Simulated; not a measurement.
# Ni in Al(111), 2x2: scattering by a point defect

How strong a scatterer is Ni in Al(111), 2x2, and does relaxation matter?

Program: an electronic-structure code. Level of theory: plane-wave DFT, PBE, PAW files, collinear spin; ballistic transport by layer matching (Landauer), zero bias; PAW set soft_1, in the first sound run; inputs show where later runs differ. Results are calculated unless marked as measured.

Report form: the programs' logs are mostly left out.

### 1. The structure

The cell holds 44 atoms: 43 Al and 1 Ni. Its edges and angles: a = 5.725 Å, b = 5.725 Å, c = 25.761 Å, α = 86.8°, β = 93.2°, γ = 120.0°. It derives from Al. Regions: lead, 24 atoms (24 Al); scattering region, 20 atoms (19 Al and 1 Ni). The structure is stacked along c, and the current runs across the ab planes.

### 2. Transmission at ideal sites

The defect sits in one plane of the supercell, all atoms on ideal sites; the layers about the cell's end are the lead. The mesh across the current, 12×12, is finer than the density's, because channels open and close sharply across the zone. Energies from -0.1 to 0.1 eV in steps of 0.05 eV are too few for the program's thermal sum, so it prints no conductance; for a metal the transmission near the Fermi level serves, at a fraction of the cost.

input.yaml reads:

```yaml
crystal:
  lattice:
    - [5.7246940741, 0.0, 0.0]
    - [-2.862347037, 4.957730497, 0.0]
    - [-1.4311735185, 0.8262884162, 25.7080622609]
  atoms:
    - { symbol: Al, position: [0.0075757576, 0.9924242424, 0.0454545455] }
    - { symbol: Al, position: [0.0075757576, 0.4924242424, 0.0454545455] }
    - { symbol: Al, position: [0.5075757576, 0.9924242424, 0.0454545455] }
    - { symbol: Al, position: [0.5075757576, 0.4924242424, 0.0454545455] }
    - { symbol: Al, position: [0.1893939394, 0.3106060606, 0.1363636364] }
    - { symbol: Al, position: [0.1893939394, 0.8106060606, 0.1363636364] }
    - { symbol: Al, position: [0.6893939394, 0.3106060606, 0.1363636364] }
    - { symbol: Al, position: [0.6893939394, 0.8106060606, 0.1363636364] }
[... 32 atom lines left out ...]
    - { symbol: Al, position: [0.3257575758, 0.1742424242, 0.9545454545] }
    - { symbol: Al, position: [0.3257575758, 0.6742424242, 0.9545454545] }
    - { symbol: Al, position: [0.8257575758, 0.1742424242, 0.9545454545] }
    - { symbol: Al, position: [0.8257575758, 0.6742424242, 0.9545454545] }
magnetization:
  spin_polarized: true
kpoints:
  mp_grid: { grid: [5, 5, 1] }
hamiltonian:
  xc: pbe
  pseudopotentials: { kind: paw, paw: { folder: soft_1 } }
scf:
  occupations: { method: fermi_dirac, width: 0.1 }
output:
  transmission: { leads: [[0, 4]], kmesh: [12, 12], e_range: [-0.1, 0.1], de: 0.05 }
  write_potential: true
  write_density: true
  volumetric_format: npy
  elf: true
```

Run with:

```bash
$ dft run input.yaml --threads 4 --pin off --max-ram 15360MiB --backend cpu --events-out ev --progress --plain --runs-dir out
```

Run time: 8.7 min. Hardware: 4 threads of Arm Neoverse V2, shared host; peak memory 2.9 GiB; 32 min of CPU time.

Numbers from this step:

```
free energy                  : -28952.9232 eV
energy at zero smearing      : -28952.5829 eV
Fermi energy                 : 8.024 eV
cell area                    : 28.38 Å²
transmission, spin up        : 4.151
transmission, spin down      : 4.151
open channels, spin up       : 5.507
open channels, spin down     : 5.507
step of the lead's potential : 15.4 meV
```

Per spin. Transmission, zone mean, T up = T down against energy, zero at the Fermi level:

```csv
energy (eV),"transmission, zone mean, T up = T down"
-0.1000,4.08
-0.0500,4.07
0.0000,4.15
0.0500,4.18
0.1000,4.26
```

Per spin. Open channels, zone mean, lead up = lead down against energy, zero at the Fermi level:

```csv
energy (eV),"open channels, zone mean, lead up = lead down"
-0.1000,5.59
-0.0500,5.59
0.0000,5.51
0.0500,5.47
0.1000,5.67
```

Transmission over k1 and k2. At 0.0000 eV from the Fermi level, spin up.

Ten even steps from '0' (2.73) to '9' (5.78):
```
263553620110
133787331101
257299275211
158995998510
237959959732
063299999236
223795995973
101589959985
211257299275
110113378733
201102635536
021212021212
```
Columns: k1 (b1) from -0.5 to 0.417; rows upwards: k2 (b2) from -0.5 to 0.417.

Open channels over k1 and k2. At 0.0000 eV from the Fermi level, spin up.

Ten even steps from '0' (3.00) to '9' (7.00):
```
577997750220
272999272202
299599599222
299995999920
579959959975
272599999527
557995995997
202999959999
222299599599
220227299927
502205779977
252225252225
```
Columns: k1 (b1) from -0.5 to 0.417; rows upwards: k2 (b2) from -0.5 to 0.417.

Transmission over k1 and k2. At 0.0000 eV from the Fermi level, spin down.

Ten even steps from '_' (2.73) to '@' (5.78):
```
::**--++++--**::__....__
..----##%%##----....__..
::++##::@@@@::##++::....
..++%%@@@@++@@@@%%++..__
::--##@@++@@@@++@@##--::
__**--::@@@@@@@@@@::--**
::::--##@@++@@@@++@@##--
..__..++%%@@@@++@@@@%%++
::....::++##::@@@@::##++
....__....----##%%##----
::__....__::**--++++--**
__::..::..::__::..::..::
```
Columns: k1 (b1) from -0.5 to 0.417; rows upwards: k2 (b2) from -0.5 to 0.417.

Open channels over k1 and k2. At 0.0000 eV from the Fermi level, spin down.

Values, 12 rows by 12 columns:
```
5.00 6.00 6.00 7.00 7.00 6.00 6.00 5.00 3.00 4.00 4.00 3.00
4.00 6.00 4.00 7.00 7.00 7.00 4.00 6.00 4.00 4.00 3.00 4.00
4.00 7.00 7.00 5.00 7.00 7.00 5.00 7.00 7.00 4.00 4.00 4.00
4.00 7.00 7.00 7.00 7.00 5.00 7.00 7.00 7.00 7.00 4.00 3.00
5.00 6.00 7.00 7.00 5.00 7.00 7.00 5.00 7.00 7.00 6.00 5.00
4.00 6.00 4.00 5.00 7.00 7.00 7.00 7.00 7.00 5.00 4.00 6.00
5.00 5.00 6.00 7.00 7.00 5.00 7.00 7.00 5.00 7.00 7.00 6.00
4.00 3.00 4.00 7.00 7.00 7.00 7.00 5.00 7.00 7.00 7.00 7.00
4.00 4.00 4.00 4.00 7.00 7.00 5.00 7.00 7.00 5.00 7.00 7.00
4.00 4.00 3.00 4.00 4.00 6.00 4.00 7.00 7.00 7.00 4.00 6.00
5.00 3.00 4.00 4.00 3.00 5.00 6.00 6.00 7.00 7.00 6.00 6.00
4.00 5.00 4.00 4.00 4.00 5.00 4.00 5.00 4.00 4.00 4.00 5.00
```
Columns: k1 (b1) from -0.5 to 0.417; rows upwards: k2 (b2) from -0.5 to 0.417.

Valence density in the ca plane at fractional y = 0.083, with atoms of Ni and Al within 0.2 Å of it. It is the smooth field of the valence electrons, not physical close to the nuclei.

Values in e/Å³, 8 rows by 16 columns, each cell a mean:
```
 0  0  0  0  0  0  0  0  0  0  0  0  0  0  0  0
 0  0  0  0  0  0  0  0  0  0  0  0  0  0  0  0
 0  0  0  0  0  0  0  0  0  0  0  0  0  0  0  0
 0  0  0  0  0  0  0  0  0  3  0  0  0  0  0  0
 0  0  0  0  0  0  0  0  2 24  1  0  0  0  0  0
 0  0  0  0  0  0  0  0  0  3  0  0  0  0  0  0
 0  0  0  0  0  0  0  0  0  0  0  0  0  0  0  0
 0  0  0  0  0  0  0  0  0  0  0  0  0  0  0  0
```
Columns run along c (16.0 Å, from fractional 0.14 to 0.77 of the cell), rows up along a (5.7 Å). Atoms in or near the plane, at fractional coordinates: Ni at (0.50, 0.42), Al at (0.50, 0.92).

Electrostatic potential energy in the ca plane at fractional y = 0.083, with atoms of Ni and Al within 0.2 Å of it. With pseudopotentials it is smooth inside the atoms' cores, unlike the true potential.

Values in eV, 8 rows by 16 columns, each cell a mean:
```
 7.7  0.1 -2.3  3.1  6.8  8.9  8.9  8.5 -1.2  6.0  1.3  8.4  9.3  8.4  7.3 -0.2
 7.9 -1.1 -0.9  3.0  5.5  7.8  7.4  6.4  2.0 -3.8  5.2  3.8  6.6  1.2 -2.1  6.0
 6.8  6.1  1.2  6.0 -6.3  1.6  2.7  0.9  8.5  7.3  8.3 -1.2  4.4 -1.7 -4.5  6.5
 6.2  7.6  3.1  6.0 -4.5  3.3  5.2  4.7  5.1 -4.4  6.5  5.7  8.0  6.6  5.7  0.2
 7.7  0.2 -2.2  3.1  6.7  8.8  8.8  8.8 -1.0  3.1  2.8  8.5  9.3  8.4  7.3 -0.2
 7.9 -1.2 -0.8  3.0  5.5  7.8  7.4  6.7  3.6 -5.0  6.8  3.9  6.5  1.2 -2.2  6.1
 6.8  6.2  1.3  6.0 -6.3  1.6  2.7  1.0  8.8  7.2  8.2 -1.1  4.4 -1.6 -4.4  6.4
 6.2  7.7  3.3  6.1 -4.7  3.2  5.1  4.4  3.5 -4.1  4.9  5.5  8.0  6.5  5.6  0.2
```
Columns run along c (16.0 Å, from fractional 0.14 to 0.77 of the cell; values clipped at the 3rd and 97th percentile), rows up along a (5.7 Å). Atoms in or near the plane, at fractional coordinates: Ni at (0.50, 0.42), Al at (0.50, 0.92).

ELF in the ca plane at fractional y = 0.083, with atoms of Ni and Al within 0.2 Å of it. It is the smooth field of the valence electrons, not physical close to the nuclei.

Ten even steps from '0' (0.08) to '9' (0.92), each cell a mean:
```
65555213566665422356666501016666542124565662
65564000366665321245666501026666543234666665
66664000466665422356666531145556654445556556
65555213566665544566655555554455666565335555
65444556655544565665544444433445566665335555
64334566555423566665543221122455665555556666
54334566555544555566653111111356653334666664
65445445666665433456642126621255542224566662
65554101466665322245541149931245542224566663
66664000366665322345542136511356653335666665
66564001466665433456653111112356665555445555
65555445656655555566553211123455566664234555
65434566555433566665544344444445566555445556
54334566555433565666554555555556654445666665
65434566656655544456655531146666643224566662
```
Columns run along c (16.0 Å, from fractional 0.14 to 0.77 of the cell), rows up along a (5.7 Å). Atoms in or near the plane, at fractional coordinates: Ni at (0.50, 0.42), Al at (0.50, 0.92).

Nearest the Fermi level spin up passes 4.15 of 5.51 channels of the lower lead and spin down 4.15 of 5.51.

### 3. Resistance at ideal sites

This step: plane-wave DFT, PBE, PAW files, collinear spin; ballistic transport by layer matching (Landauer), zero bias; area resistance of the defect plane and resistivity an atomic per cent; PAW set soft_1.

Numbers from this step:

```yaml
area_resistance: 0.2223 fΩ m²
t_over_the_leads_mean_channel_count: 0.7490
spin_asymmetry_gamma: 3.21e-6 (R down - R up) / (R down + R up)
resistivity_per_at_scaled_from_this_dense_plane_with_the_factor_3_over_4_for_isotropic_scattering: 2.854 µΩ cm
```

Averaged over the energies near the Fermi level, 74.9 % of the channels pass, which makes 0.222 fΩ m².

By hand, with means over the energies near the Fermi level: RA per spin = A (h/e²)(1/T − ½[1/N₁ + 1/N₂]); spin up: 28.38×10⁻²⁰ m² × 25 813 Ω × (1/4.135 − ½[1/5.521 + 1/5.521]) = 0.445 fΩ m²; spin down: 28.38×10⁻²⁰ m² × 25 813 Ω × (1/4.135 − ½[1/5.521 + 1/5.521]) = 0.445 fΩ m². The spins conduct in parallel, so 1/RA = 1/0.445 + 1/0.445 and RA = 0.222 fΩ m²; γ = (0.445 − 0.445)/(0.445 + 0.445) = 0.

### 4. Relaxing the neighbours

The neighbours of the defect are let go while the lead's layers stay on their sites, since a lead must repeat to 0.01 Å.

This step: plane-wave DFT, PBE, PAW files, collinear spin; relaxation with the lead's layers held; PAW set soft_1.

input.yaml, as its differences from that of step 2:

```diff
@@ -59,7 +59,6 @@
   occupations: { method: fermi_dirac, width: 0.1 }
-output:
-  transmission: { leads: [[0, 4]], kmesh: [12, 12], e_range: [-0.1, 0.1], de: 0.05 }
-  write_potential: true
-  write_density: true
-  volumetric_format: npy
-  elf: true
+relax:
+  f_tol: 0.03
+  max_steps: 40
+  constraints:
+    - { sites: [0, 1, 2, 3, 4, 5, 6, 7, 8, 9, 10, 11, 32, 33, 34, 35, 36, 37, 38, 39, 40, 41, 42, 43] }
```

Run time: 87 s. Hardware: 4 threads; peak memory 2.9 GiB; 5.7 min of CPU time.

The steps of the relaxation:

```csv
step,energy less that of the first step (eV),largest force component (eV/Å)
1,0.0000,0.4338
2,-0.1846,0.1385
3,-0.1913,0.0113
4,-0.1913,0.0113
```

Forces are held to the 4 operations that the run works with; a distortion that breaks them can't arise in this run.

The atoms that moved most (Å):

| atom | dx | dy | dz | length |
| --- | --- | --- | --- | --- |
| Al18 | 0.001 | 0.031 | 0.126 | 0.130 |
| Al19 | -0.027 | -0.017 | 0.126 | 0.130 |
| Al25 | 0.027 | 0.017 | -0.126 | 0.130 |
| Al28 | -0.001 | -0.031 | -0.126 | 0.130 |
| Al17 | 0.026 | -0.015 | 0.125 | 0.129 |
| Al27 | -0.026 | 0.015 | -0.125 | 0.129 |
| Al32 | -0.005 | 0.003 | -0.063 | 0.063 |
| Al14 | 0.005 | -0.003 | 0.063 | 0.063 |

This step gave:

```yaml
free_energy: -28953.1126 eV
energy_at_zero_smearing: -28952.7864 eV
fermi_energy: 8.030 eV
```

The largest force component on a free atom ends at 0.011 eV/Å, under the tolerance of 0.03, after 4 steps.

### 5. Transmission after relaxation, relaxed yes

The transmission is solved again on the relaxed atoms.

This step: plane-wave DFT, PBE, PAW files, collinear spin; ballistic transport by layer matching (Landauer), zero bias; PAW set soft_1.

input.yaml reads:

```yaml
crystal:
  lattice:
    - [5.7246940741, 0.0, 0.0]
    - [-2.862347037, 4.957730497, 0.0]
    - [-1.4311735185, 0.8262884162, 25.7080622609]
  atoms:
    - { symbol: Al, position: [0.0075757576, 0.9924242424, 0.0454545455] }
    - { symbol: Al, position: [0.0075757576, 0.4924242424, 0.0454545455] }
    - { symbol: Al, position: [0.5075757576, 0.9924242424, 0.0454545455] }
    - { symbol: Al, position: [0.5075757576, 0.4924242424, 0.0454545455] }
    - { symbol: Al, position: [0.1893939394, 0.3106060606, 0.1363636364] }
    - { symbol: Al, position: [0.1893939394, 0.8106060606, 0.1363636364] }
    - { symbol: Al, position: [0.6893939394, 0.3106060606, 0.1363636364] }
    - { symbol: Al, position: [0.6893939394, 0.8106060606, 0.1363636364] }
[... 32 atom lines left out ...]
    - { symbol: Al, position: [0.3257575758, 0.1742424242, 0.9545454545] }
    - { symbol: Al, position: [0.3257575758, 0.6742424242, 0.9545454545] }
    - { symbol: Al, position: [0.8257575758, 0.1742424242, 0.9545454545] }
    - { symbol: Al, position: [0.8257575758, 0.6742424242, 0.9545454545] }
magnetization:
  spin_polarized: true
kpoints:
  mp_grid: { grid: [5, 5, 1] }
hamiltonian:
  xc: pbe
  pseudopotentials: { kind: paw, paw: { folder: soft_1 } }
scf:
  occupations: { method: fermi_dirac, width: 0.1 }
output:
  transmission:
    leads: [[0, 4]]
    kmesh: [10, 10]
    e_range: [-0.05, 0.05]
    de: 0.05
  write_potential: true
  write_density: true
  volumetric_format: npy
```

It took 6.9 min on 4 threads; peak memory 2.9 GiB.

Numbers from this step:

| Quantity | Value |
| --- | --- |
| free energy | -28953.1145 eV |
| energy at zero smearing | -28952.7883 eV |
| transmission, spin up | 4.219 |
| transmission, spin down | 4.219 |
| open channels, spin up | 5.59 |
| open channels, spin down | 5.59 |
| step of the lead's potential | 10.3 meV |

Per spin. The transmission, zone mean, T up = T down by energy, zero at the Fermi level:

```
energy (eV)  transmission, zone mean, T up = T down
    -0.0500                                    4.03
     0.0000                                    4.22
     0.0500                                    4.29
```

Nearest the Fermi level spin up passes 4.22 of 5.59 channels of the lower lead and spin down 4.22 of 5.59.

### 6. Resistance after relaxation

This step: plane-wave DFT, PBE, PAW files, collinear spin; ballistic transport by layer matching (Landauer), zero bias; area resistance of the defect plane and resistivity an atomic per cent; PAW set soft_1.

This step gave:

| Property | Result |
| --- | --- |
| area resistance | 0.2105 fΩ m² |
| T over the leads' mean channel count | 0.7597 |
| spin asymmetry γ | -1.66e-6 (R down - R up) / (R down + R up) |
| resistivity per at.% scaled from this dense plane, with the factor 3/4 for isotropic scattering | 2.702 µΩ cm |

Averaged over the energies near the Fermi level, 76.0 % of the channels pass, which makes 0.211 fΩ m², against 0.222 on ideal sites.

### 7. Summary of results

| Item | Value |
| --- | --- |
| share of channels that pass, rigid | 0.749 |
| area resistance, rigid | 0.222 fΩ m² |
| resistivity per at.% from the area resistance, times 3/4, rigid | 2.85 µΩ cm |
| share of channels that pass, relaxed | 0.760 |
| area resistance, relaxed | 0.211 fΩ m² |
| resistivity per at.% from the area resistance, times 3/4, relaxed | 2.70 µΩ cm |

The plane of defects adds 0.21 fΩ m². Scaled to one atomic per cent that is 3.6 µΩ cm as it stands and 2.7 with the factor 3/4 for isotropic scattering on a spherical Fermi surface; with the reflection in place of the resistance taken as linear in the density it would be 2.1. These are rough estimates of the dilute value, not bounds. One Ni in each 2x2 cell reflects 24 % of the lead's channels. The relaxed cell differs by -5.3 % in resistance; between the two runs the lead's own channel count goes from 11.0 to 11.0, so sampling may have a part in it. The run was started with a moment but lost it, so both spins scatter alike. The defects form a dense periodic sheet that scatters coherently, unlike a dilute random alloy. T and N are means over the solved energies nearest the Fermi level. One magnetic start was tried, and the two spins conduct in parallel without mixing.

[Logs are printed without paths, hosts, clocks, repeated set-up lines and the standing remarks that a program may print on its own settings, such as how far it seeks lower states.]

[Hosts, paths, dates, database ids (printed as entryN), source tags and the programs' standing remarks are cut or masked in the printed files.]
